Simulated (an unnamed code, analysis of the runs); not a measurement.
# Scatterers in a linear As chain, part 3 of 4

Wanted: T(E), conductance and thermopower of the chain with each of a few defects.

unnamed code; DFT PBE, plane waves, PAW; relaxation of a chain's period (the session's first sound run).

So far, transmission at the energy nearest the Fermi level, one spin: step 5 (transmission, 14 atoms) 0.00791. Also conductance of the lead as this run defines it (G₀): step 3 (the wire at its relaxed period) 3.00.

## 6. The open system, 14 atoms

Level of this step: DFT PBE, plane waves, PAW; transmission of a junction in a chain (unnamed code).

System of this step: linear As chain, one atom moved sideways, not relaxed. The cell holds 14 atoms: 14 As. Its edges and angles: a = 7.500 Å, b = 7.500 Å, c = 32.579 Å, α = 90.0°, β = 90.0°, γ = 90.0°. Regions: held atoms, 8 atoms (8 As); free atoms, 6 atoms (6 As). Vacuum lies along a and b. The structure's axis is c.

The transmission is computed for this geometry in the same way.

Contents of input.yaml:

```yaml
crystal:
  lattice:
    - [7.5, 0.0, 0.0]
    - [0.0, 7.5, 0.0]
    - [0.0, 0.0, 32.5788665269]
  atoms:
    - { symbol: As, position: [0.5, 0.5, 0.0] }
    - { symbol: As, position: [0.5, 0.5, 0.071428571] }
    - { symbol: As, position: [0.5, 0.5, 0.142857143] }
    - { symbol: As, position: [0.5, 0.5, 0.214285714] }
    - { symbol: As, position: [0.5, 0.5, 0.285714286] }
    - { symbol: As, position: [0.5, 0.5, 0.357142857] }
    - { symbol: As, position: [0.5, 0.5, 0.428571429] }
    - { symbol: As, position: [0.66, 0.5, 0.5] }
    - { symbol: As, position: [0.5, 0.5, 0.571428571] }
    - { symbol: As, position: [0.5, 0.5, 0.642857143] }
    - { symbol: As, position: [0.5, 0.5, 0.714285714] }
    - { symbol: As, position: [0.5, 0.5, 0.785714286] }
    - { symbol: As, position: [0.5, 0.5, 0.857142857] }
    - { symbol: As, position: [0.5, 0.5, 0.928571429] }
kpoints:
  mp_grid: { grid: [1, 1, 4] }
scf:
  occupations: { method: fermi_dirac, width: 0.05 }
hamiltonian:
  xc: pbe
output:
  transmission:
    e_range: [-2, 2]
    de: 0.035
    kmesh: [1, 1]
    reduced_basis: true
    leads: [[13, 0]]
  dos: { projected: true, e_range: [-4, 3] }
  write_potential: true
  write_density: true
  volumetric_format: npy
```

The run is started by

```
> dft run input.yaml --threads 4 --pin off --max-ram 8192MiB --backend cpu --events-out ev --progress --plain --runs-dir out
```

Numbers of over 12 decimals in the logs are rounded to 6 here.

Log:

```text
[...]
Crystal: 14 atoms, lattice volume = 1832.561 Å³
Basis set: ecut = 420 eV, 35789 PW (Γ)
Bands: 126, of which v1, the nominal top of the filled ones, is band 105 counted from 1 (104 counted from 0)
Symmetry: 4 space group operations
[...]
k-points: 3 of 4
[...]
SCF iter   1: F=—  HF=-67970.275638 eV  |F-HF|=—  |Δ(HF+E_count)|=         —  Δρ=1.88e-3  dr2=8.36e-1  ethr=1.77e-3  ⟨swp⟩=5.7  Hψ=1246  notcnv=0  defer=12
[...]
SCF iter   8: F=-67970.252104 eV  HF=-67970.252104 eV  |F-HF|=7.57e-9  |Δ(HF+E_count)|=   3.89e-8  Δρ=7.49e-7  dr2=1.30e-8  ethr=4.76e-11  ⟨swp⟩=11.0  Hψ=1046  notcnv=0
SCF 1 converged in 8 iterations: F = -67970.252104 eV  dr2 = 1.30e-8
[...]
transmission: 41 of 246 steps passed
transmission: 82 of 246 steps passed
[...]
transmission: 246 of 246 steps passed
[...]
SCF converged after 8 iterations
Free energy (F): -67970.252104 eV
[...]
Internal energy: -67970.154875 eV  (E = F + TS)
E sigma→0 (E₀):  -67970.203489 eV
Entropy (-TS):   -0.097229 eV (-6.945 meV/atom)
Fermi energy:    -2.684582 eV
[...]
--- Band table (eV) ---
  k-point 0: bands = [... 101 lower, -3.3552, -3.1544, -2.7528, -2.7222, -2.7208, -2.6823, -2.0960, -1.8594, ... 17 higher]
  k-point 1: bands = [... 101 lower, -3.3717, -3.1319, -2.9390, -2.8752, -2.4574, -2.4335, -2.2046, -1.9383, ... 17 higher]
  k-point 2: bands = [... 101 lower, -3.3791, -3.1724, -3.1535, -2.6326, -2.5858, -2.2538, -2.1421, -1.9102, ... 17 higher]
--- Transmission ---
  basis      : 497 plane waves across, 41 finite elements along
  points     : 1, standing for a mesh of 1 x 1
[...]
filled         : 1.1 meV under the level at which it is neutral
    channels       : 3.000000e0 a spin
[...]
junction   : crystal 0 to crystal 0, 0.47 to 30.72 Å
    transmission   : 2.569629e0 a spin
[...]
conductance    : 3.5360e14 S/m² at 300 K (3.5357e14 on every other energy)
[...]
resistance     : 4.0816e-4 Ω µm² beyond half of each lead's own
```

The job ended after 39 s (4 threads of Arm Neoverse V2, shared host; peak memory 2.7 GiB; 2.4 min of CPU time).

This step gave:

```
energy at zero smearing                                      : -67970.2035 eV
transmission at the energy nearest the Fermi level, one spin : 2.570
step of the lead's Hamiltonian                               : 7.2 meV
conductance of the junction                                  : 2.567 G₀
```

The transmission, one spin by energy, zero at the Fermi level:

energy (eV), transmission, one spin and a bar from the least value:
```
   -2.000       1.09 
   -1.790       1.26 ###
   -1.615       1.42 #######
   -1.405       1.64 ###########
   -1.195       1.85 ###############
   -0.985       2.08 ####################
   -0.810       2.27 ########################
   -0.600       2.45 ###########################
   -0.390       2.55 #############################
   -0.215       2.58 ##############################
   -0.145       2.59 ##############################
   -0.005       2.57 ##############################
    0.205       2.50 ############################
    0.415       1.95 #################
    0.450       2.35 #########################
    0.590       2.26 #######################
    0.800       2.12 #####################
    1.010       1.99 ##################
    1.185       1.89 ################
    1.395       1.77 ##############
    1.605       1.66 ###########
    1.815       1.55 #########
```

The open channels of the lead, one spin stays at 3 for energy from -2 to 1.99 eV.

Projected DOS an atom over height of the atomic layer and energy from the Fermi level. Layers: As As As As As As As As As As As As As As (hydrogen named only where alone); broadened by a Gaussian of 0.15 eV, since few k-points sample the long cell.

Values in states/eV, 22 rows by 14 columns, each cell a mean:
```
0.38 0.59 0.72 0.45 0.38 0.68 0.76 0.58 0.76 0.68 0.38 0.45 0.72 0.59
0.30 0.54 0.75 0.46 0.31 0.63 0.72 0.63 0.72 0.63 0.31 0.46 0.75 0.54
0.69 0.59 0.64 0.70 0.55 0.62 0.75 1.15 0.75 0.62 0.55 0.70 0.64 0.59
0.81 0.43 0.50 0.79 0.39 0.55 0.77 0.86 0.77 0.55 0.39 0.79 0.50 0.43
0.61 0.54 0.51 0.64 0.53 0.48 0.71 0.98 0.71 0.48 0.53 0.64 0.51 0.54
0.53 0.83 0.64 0.66 0.81 0.56 0.82 1.37 0.82 0.56 0.81 0.66 0.64 0.83
0.55 0.79 0.63 0.67 0.75 0.58 0.80 1.49 0.80 0.58 0.75 0.67 0.63 0.79
0.78 0.50 0.78 0.49 0.81 0.47 0.82 1.23 0.82 0.47 0.81 0.49 0.78 0.50
0.91 0.60 0.88 0.61 0.91 0.57 0.93 1.34 0.93 0.57 0.91 0.61 0.88 0.60
0.66 0.95 0.70 0.83 0.90 0.63 1.00 1.55 1.00 0.63 0.90 0.83 0.70 0.95
0.68 0.98 0.64 0.94 0.85 0.59 1.14 1.15 1.14 0.59 0.85 0.94 0.64 0.98
1.24 0.75 0.90 1.31 0.53 1.04 1.36 0.81 1.36 1.04 0.53 1.31 0.90 0.75
0.90 1.16 1.41 0.92 0.79 1.68 1.31 0.81 1.31 1.68 0.79 0.92 1.41 1.16
1.68 1.68 1.51 1.45 1.93 2.20 1.31 0.81 1.31 2.20 1.93 1.45 1.51 1.68
1.97 1.98 2.03 2.20 2.18 1.75 0.98 0.60 0.98 1.75 2.18 2.20 2.03 1.98
0.75 0.76 0.77 0.73 0.61 0.45 0.30 0.22 0.30 0.45 0.61 0.73 0.77 0.76
0.15 0.14 0.11 0.10 0.11 0.13 0.16 0.19 0.16 0.13 0.11 0.10 0.11 0.14
0.28 0.25 0.19 0.17 0.21 0.26 0.36 0.46 0.36 0.26 0.21 0.17 0.19 0.25
0.18 0.16 0.13 0.11 0.13 0.17 0.24 0.30 0.24 0.17 0.13 0.11 0.13 0.16
0.03 0.03 0.02 0.02 0.03 0.03 0.04 0.05 0.04 0.03 0.03 0.02 0.02 0.03
0.07 0.07 0.09 0.11 0.12 0.12 0.12 0.11 0.12 0.12 0.12 0.11 0.09 0.07
0.19 0.21 0.26 0.31 0.35 0.34 0.36 0.33 0.36 0.34 0.35 0.31 0.26 0.21
```
Columns: height of the atomic layer (Å) from 0 to 30.3; rows upwards: energy from the Fermi level (eV) from -3.98 to 1.47.

The conductance is 2.57 G₀, with 3 channels a spin open in the lead. The lead's Hamiltonian steps by 7.2 meV, which the program lets pass, though it counts in the error estimate.

## 7. Landauer integrals, 14 atoms

This step: Landauer integrals over the computed T(E), interpolated linearly between its energies (analysis of the runs above).

Conductance and thermopower are moments of T(E) over the thermal window; sliding the window along E stands for a gate that leaves T(E) rigid.

This step gave:

```
conductance at 300 K, interpolated from T(E) : 2.567 G₀
thermopower at 300 K                         : 0.6385 μV/K
Lorenz number over L0                        : 0.9975
```

T(E) held rigid; rough near sharp steps of T(E). Conductance at 300 K against shift of the leads' level:

```tsv
shift of the leads' level (eV)	conductance at 300 K (G₀)
-1.65	1.39
-1.55	1.49
-1.45	1.59
-1.40	1.64
-1.30	1.74
-1.20	1.85
-1.10	1.95
-1.05	2.01
-0.95	2.12
-0.85	2.23
-0.75	2.32
-0.65	2.41
-0.60	2.44
-0.50	2.50
-0.40	2.54
-0.30	2.57
-0.20	2.58
-0.15	2.58
-0.05	2.58
0.05	2.55
0.15	2.52
0.20	2.50
0.30	2.44
0.40	2.26
0.50	2.30
0.60	2.25
0.65	2.22
0.75	2.15
0.85	2.09
0.95	2.02
1.05	1.96
1.10	1.93
1.20	1.88
1.30	1.82
1.40	1.77
1.45	1.74
1.55	1.69
1.65	1.64
```

T(E) held rigid; rough near sharp steps of T(E). Table of thermopower at 300 K by shift of the leads' level:

shift of the leads' level (eV), thermopower at 300 K (μV/K) and a bar from the least value:
```
     -1.6      -5.04 
     -1.4      -4.61 #
     -1.2      -4.15 ###
     -1.0      -3.91 ####
     -0.8      -3.16 ######
     -0.6      -1.99 ##########
     -0.4      -0.99 #############
     -0.2      -0.16 ###############
      0.0       0.64 ##################
      0.2       1.43 ####################
      0.4       4.43 ##############################
      0.6       2.06 ######################
      0.8       2.26 #######################
      1.0       2.20 #######################
      1.2       2.17 #######################
      1.4       2.21 #######################
      1.6       2.28 #######################
```

The two levels move by half the bias each and T(E) is held rigid. Table of current from the zero-bias T(E) by bias:

```tsv
bias (V)	current from the zero-bias T(E) (μA)
0.000	0
0.100	19.9
0.200	39.7
0.300	59.5
0.400	79.3
0.500	98.9
0.600	118
0.700	138
0.800	157
0.900	175
1.000	194
1.100	212
1.200	230
1.300	249
1.400	266
1.500	284
1.600	301
1.700	318
1.800	334
1.900	351
2.000	366
```

By hand, Mott's formula: S = −(π²k²T/3e) d ln T/dE, and π²k²T/3e = 7.33 μV/K × eV at 300 K. The computed T is 2.58 at -0.075 eV and 2.55 at +0.065 eV, so d ln T/dE ≈ -0.0848 per eV and S ≈ 0.622 μV/K, against 0.639 from the integrals.

The thermopower is 0.639 μV/K. The Lorenz ratio is 1.00, where the Wiedemann-Franz law gives 1. Moving the level by up to 0.1 eV either way gives 0.24 to 1.0 μV/K.

## 8. Relaxation of the scattering region, 15 atoms

This step: DFT PBE, plane waves, PAW; relaxation of a junction in a chain, ends held (unnamed code).

System of this step: linear As chain, H set into the chain. The cell holds 15 atoms: 14 As and 1 H. Cell: a = 7.500 Å, b = 7.500 Å, c = 33.215 Å, α = 90.0°, β = 90.0°, γ = 90.0°. Regions: held atoms, 7 atoms (7 As); free atoms, 8 atoms (7 As and 1 H). Vacuum lies along a and b. The structure's axis is c.

8 atoms at the defect are free to relax, while 7 stay where the perfect chain has them, so that the ends still repeat as a lead.

Contents of input.yaml:

```yaml
crystal:
  lattice:
    - [7.5, 0.0, 0.0]
    - [0.0, 7.5, 0.0]
    - [0.0, 0.0, 33.2154665269]
  atoms:
    - { symbol: As, position: [0.5, 0.5, 0.0] }
    - { symbol: As, position: [0.5, 0.5, 0.070059588] }
    - { symbol: As, position: [0.5, 0.5, 0.140119176] }
    - { symbol: As, position: [0.5, 0.5, 0.210178764] }
    - { symbol: As, position: [0.5, 0.5, 0.280238351] }
    - { symbol: As, position: [0.5, 0.5, 0.350297939] }
    - { symbol: As, position: [0.5, 0.5, 0.420357527] }
    - { symbol: As, position: [0.5, 0.5, 0.490417115] }
    - { symbol: As, position: [0.5, 0.5, 0.579642473] }
    - { symbol: As, position: [0.5, 0.5, 0.649702061] }
    - { symbol: As, position: [0.5, 0.5, 0.719761649] }
    - { symbol: As, position: [0.5, 0.5, 0.789821236] }
    - { symbol: As, position: [0.5, 0.5, 0.859880824] }
    - { symbol: As, position: [0.5, 0.5, 0.929940412] }
    - { symbol: H, position: [0.5, 0.5, 0.533318815] }
kpoints:
  mp_grid: { grid: [1, 1, 2] }
scf:
  occupations: { method: fermi_dirac, width: 0.05 }
hamiltonian:
  xc: pbe
relax:
  constraints: [{ sites: [0, 1, 2, 3, 11, 12, 13] }]
  f_tol: 0.03
  max_steps: 40
```

Log:

```text
[...]
Crystal: 15 atoms, lattice volume = 1868.370 Å³
Basis set: ecut = 420 eV, 36583 PW (Γ), exchange–correlation on 108×108×450 points (8 copies of the dense FFT grid, shifted against one another)
Bands: 127, of which v1, the nominal top of the filled ones, is band 106 counted from 1 (105 counted from 0)
Symmetry: 8 space group operations
[...]
k-points: 2
[...]
SCF iter   1: F=—  HF=-67984.444871 eV  |F-HF|=—  |Δ(HF+E_count)|=         —  Δρ=4.72e-3  dr2=4.24e0  ethr=1.77e-3  ⟨swp⟩=6.0  Hψ=825  notcnv=0  defer=12
[...]
SCF iter   7: F=-67984.229769 eV  HF=-67984.229772 eV  |F-HF|=3.24e-6  |Δ(HF+E_count)|=   3.84e-6  Δρ=7.64e-6  dr2=3.64e-6  ethr=1.07e-8  ⟨swp⟩=4.0  Hψ=749  notcnv=0
SCF 1 converged in 7 iterations: F = -67984.229769 eV  dr2 = 3.64e-6
[...]
relax step   1: F+E_penalty+E_count = -67984.22976880 eV  Δ(F+E_penalty+E_count) = +0.000e0 eV  max|allowed force component| = 4.943e0 eV/Å  Δτ_max = 0.0000 Å  (7 SCF iters, dr2 threshold 2.25e-5 eV, accepted)
[...]
SCF iter   5: F=-67984.905791 eV  HF=-67984.905805 eV  |F-HF|=1.46e-5  |Δ(HF+E_count)|=   2.13e-6  Δρ=2.34e-5  dr2=2.26e-5  ethr=4.74e-8  ⟨swp⟩=3.0  Hψ=948  notcnv=0
SCF 2 converged in 5 iterations: F = -67984.905791 eV  dr2 = 2.26e-5
[...]
relax step   2: F+E_penalty+E_count = -67984.90579083 eV  Δ(F+E_penalty+E_count) = -6.760e-1 eV  max|allowed force component| = 2.244e0 eV/Å  Δτ_max = 0.1278 Å  (5 SCF iters, dr2 threshold 1.00e-4 eV, accepted)
[...]
SCF iter   6: F=-67985.035689 eV  HF=-67985.035695 eV  |F-HF|=6.70e-6  |Δ(HF+E_count)|=   2.19e-5  Δρ=2.71e-5  dr2=1.52e-5  ethr=4.74e-8  ⟨swp⟩=3.0  Hψ=925  notcnv=0
SCF 3 converged in 6 iterations: F = -67985.035689 eV  dr2 = 1.52e-5
[...]
relax step   3: F+E_penalty+E_count = -67985.03568869 eV  Δ(F+E_penalty+E_count) = -1.299e-1 eV  max|allowed force component| = 1.561e0 eV/Å  Δτ_max = 0.1668 Å  (6 SCF iters, dr2 threshold 1.00e-4 eV, accepted)
[...]
relax step   4: F+E_penalty+E_count = -67985.12471098 eV  Δ(F+E_penalty+E_count) = -8.902e-2 eV  max|allowed force component| = 4.279e-1 eV/Å  Δτ_max = 0.0554 Å  (5 SCF iters, dr2 threshold 1.00e-4 eV, accepted)
[...]
relax step   5: F+E_penalty+E_count = -67985.13298456 eV  Δ(F+E_penalty+E_count) = -8.274e-3 eV  max|allowed force component| = 1.686e-2 eV/Å  Δτ_max = 0.0194 Å  (4 SCF iters, dr2 threshold 1.38e-5 eV, accepted)
[...]
SCF iter   4: F=-67985.132986 eV  HF=-67985.132986 eV  |F-HF|=8.83e-9  |Δ(HF+E_count)|=   8.35e-9  Δρ=6.12e-7  dr2=1.50e-8  ethr=4.74e-11  ⟨swp⟩=4.0  Hψ=895  notcnv=0
SCF 6 converged in 4 iterations: F = -67985.132986 eV  dr2 = 1.50e-8
relax step   6: F+E_penalty+E_count = -67985.13298576 eV  Δ(F+E_penalty+E_count) = -1.199e-6 eV  max|allowed force component| = 1.691e-2 eV/Å  Δτ_max = 0.0000 Å  (4 SCF iters, accepted)
SCF converged after 4 iterations
Free energy (F): -67985.132986 eV
[...]
Internal energy: -67985.086982 eV  (E = F + TS)
E sigma→0 (E₀):  -67985.109984 eV
Entropy (-TS):   -0.046004 eV (-3.067 meV/atom)
Fermi energy:    -2.629357 eV
[...]
--- Forces (eV/Å), atoms counted from 1 ---
  atom   1  As     0.00000000     0.00000000    -0.64113497
  atom   2  As    -0.00000000     0.00000000     0.68293315
  atom   3  As    -0.00000000     0.00000000    -0.83183992
  atom   4  As     0.00000000     0.00000000    -0.18087121
  atom   5  As     0.00000000     0.00000000     0.00228827
  atom   6  As     0.00000000     0.00000000    -0.01533690
  atom   7  As    -0.00000000     0.00000000     0.01115632
  atom   8  As     0.00000000     0.00000000    -0.01690683
  atom   9  As    -0.00000000     0.00000000     0.00636163
  atom  10  As     0.00000000     0.00000000     0.01071485
  atom  11  As    -0.00000000     0.00000000    -0.00925435
  atom  12  As     0.00000000     0.00000000     0.57254079
  atom  13  As     0.00000000     0.00000000    -0.17465947
  atom  14  As     0.00000000     0.00000000     0.56875123
  atom  15  H     -0.00000000     0.00000000     0.01521143
  max |Σ_I F_I| component: 4.60e-5 eV/Å
--- Relaxed structure (6 steps of the walk, 6 accepted, 0 SCFs on fresh bases) ---
  F+E_penalty+E_count = -67985.13298576 eV   max|allowed force component| = 1.691e-2 eV/Å
  atoms:
    - { symbol: As, position: [0.5, 0.5, 0.0] }
    - { symbol: As, position: [0.5, 0.5, 0.070060] }
    - { symbol: As, position: [0.5, 0.5, 0.140119] }
    - { symbol: As, position: [0.5, 0.5, 0.210178764] }
    - { symbol: As, position: [0.5, 0.5, 0.278006] }
    - { symbol: As, position: [0.5, 0.5, 0.345836] }
    - { symbol: As, position: [0.5, 0.5, 0.417248] }
    - { symbol: As, position: [0.5, 0.5, 0.482630] }
    - { symbol: As, position: [0.5, 0.5, 0.584950] }
    - { symbol: As, position: [0.5, 0.5, 0.650303] }
    - { symbol: As, position: [0.5, 0.5, 0.722594] }
    - { symbol: As, position: [0.5, 0.5, 0.789821236] }
    - { symbol: As, position: [0.5, 0.5, 0.859880824] }
    - { symbol: As, position: [0.5, 0.5, 0.929940412] }
    - { symbol: H, position: [0.5, 0.5, 0.533761] }
```

The job ended after 26 s (4 threads; peak memory 2.5 GiB; 100 s of CPU time).

The steps of the relaxation:

```tsv
step	energy less that of the first step (eV)	largest force component (eV/Å)
1	0.0000	4.9435
2	-0.6760	2.2445
3	-0.8059	1.5609
4	-0.8949	0.4279
5	-0.9032	0.0169
6	-0.9032	0.0169
```

The run keeps the 8 symmetry operations that it works with, so distortions that break them were not tested.

The atoms that moved most (Å):

```tsv
atom	dx	dy	dz	length
As8	0.000	0.000	-0.259	0.259
As9	0.000	0.000	0.176	0.176
As6	0.000	0.000	-0.148	0.148
As7	0.000	0.000	-0.103	0.103
As11	0.000	0.000	0.094	0.094
As5	0.000	0.000	-0.074	0.074
As10	0.000	0.000	0.020	0.020
H15	0.000	0.000	0.015	0.015
```

This step gave:

* energy at zero smearing: -67985.1100 eV

The largest force component on a free atom ends at 0.017 eV/Å, under the limit of 0.03. H ends nearest to As at 1.70 Å and As at 1.70 Å.

[end of part 3 of 4]

[Logs are printed without paths, hosts, clocks, repeated set-up lines and the standing remarks that a program may print on its own settings, such as how far it seeks lower states.]

[Hosts, paths, dates, database ids (printed as entryN), source tags and the programs' standing remarks are cut or masked in the printed files.]
